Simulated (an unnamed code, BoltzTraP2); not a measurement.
System: Cd2SeS (invented, CuAu-ordered zincblende type), space group P-4m2.

Symmetry: P-4m2, No. 115, tetragonal system. Conventional cell: a = 4.287 Å, b = 4.287 Å, c = 6.056 Å, α = 90.00°, β = 90.00°, γ = 90.00°. S has 4 Cd at 2.58 Å nearest. Se has 4 Cd at 2.67 Å nearest. Cd has 2 S at 2.58 Å and 2 Se at 2.67 Å nearest. Farther neighbours and most contacts between anions are not listed.

```
S Se Cd
1.0
     4.28710    0.00000    0.00000
     0.00000    4.28710    0.00000
     0.00000    0.00000    6.05608
S Se Cd
1 1 2
Direct
  0.00000 0.00000 0.00000
  0.50000 0.50000 0.50000
  0.00000 0.50000 0.23797
  0.50000 0.00000 0.76203
```

Level of theory: DFT PBE, scalar-relativistic, plane waves, PAW, in the unnamed code. Run with cutoff 420 eV, 6×6×6 k-mesh, fixed occupations. The relaxation-time mobilities include in-scattering, computed again from the inputs after a first pass without it. The continuum model cannot tell whether a carrier traps itself on a few atoms, as holes do in many halides and oxides. Two models stand side by side: the polaron model dresses the carrier and counts polar modes alone, while the relaxation-time model keeps the bare mass and adds acoustic and impurity scattering, so their mobilities need not agree. Hellwarth's formula also reads low where kT is well under the phonon energy, by about 3kT/2ħω.

**Question.** Give the ε∞ at this level of theory.

With one main axis (tetragonal system), two principal values must be equal and the third, along that axis, is free. The principal values of the ε∞ are 7.05, 7.12 and 7.12.

ε∞:

```
7.12 0.00 0.00
0.00 7.12 0.00
0.00 0.00 7.05
```

Wall times in the study that this comes from, which may hold more runs than are used here (Cd2SeS, 4 atoms), all on 2 threads of Arm Neoverse V1, shared host:

| program | run | level | k-mesh | cutoff | dense mesh | runs | wall time |
| --- | --- | --- | --- | --- | --- | --- | --- |
| unnamed code | SCF | PBE | 4×4×4 to 6×6×4 | 420 eV | – | 3 | 3.9 to 17 s each |
| unnamed code | cell relaxation | PBE | 6×6×4 to 6×6×6 | 420 eV | – | 3 | 27 to 33 s each |
| unnamed code | SCF, dense-mesh levels and bands, from a saved state | PBE | 6×6×6 | 420 eV | 10×10×8 to 14×14×10 | 2 | 35 to 51 s each |
| unnamed code | SCF and states at listed k-points, from a saved state | PBE | 6×6×6 | 420 eV | – | 1 | 38 s |
| BoltzTraP2 | BoltzTraP2 interpolation and integration | PBE | – | – | 14×14×10 | 1 | 5.2 s |
| unnamed code | relaxation of atoms and states at listed k-points | PBE | 6×6×4 | 420 eV | – | 6 | 15 to 42 s each |
| unnamed code | SCF (altered settings) | PBE | 6×6×4 to 6×6×6 | 120 eV to 420 eV | – | 3 | 0.49 to 2.8 s each |
| unnamed code | DFPT phonons | PBE | 6×6×6 | 420 eV | – | 1 | 6.4 min |
| unnamed code | SCF | r2SCAN | 6×6×6 | 500 eV | – | 2 | 17 to 21 s each |
| unnamed code | SCF, dense-mesh levels and bands, from a saved state | r2SCAN | 6×6×6 | 500 eV | 12×12×8 | 1 | 71 s |
| unnamed code | SCF and states at listed k-points, from a saved state | r2SCAN | 6×6×6 | 500 eV | – | 1 | 66 s |
| BoltzTraP2 | BoltzTraP2 interpolation and integration | r2SCAN | – | – | 12×12×8 | 1 | 4.6 s |
| unnamed code | SCF, dense-mesh levels and bands, from a saved state (altered settings) | PBE | 6×6×6 | 120 eV to 420 eV | 4×4×2 to 10×10×8 | 2 | 8 to 18 s each |
| unnamed code | SCF and states at listed k-points, from a saved state (altered settings) | PBE | 6×6×6 | 120 eV | – | 3 | 3.4 to 8.8 s each |

[Launcher and loader lines and one remark on files are left out of these logs.]

[Logs are printed without paths, hosts, clocks, repeated set-up lines and the standing remarks that a program may print on its own settings, such as how far it seeks lower states.]

[Hosts, paths, dates, database ids (printed as entryN), source tags and the programs' standing remarks are cut or masked in the printed files.]
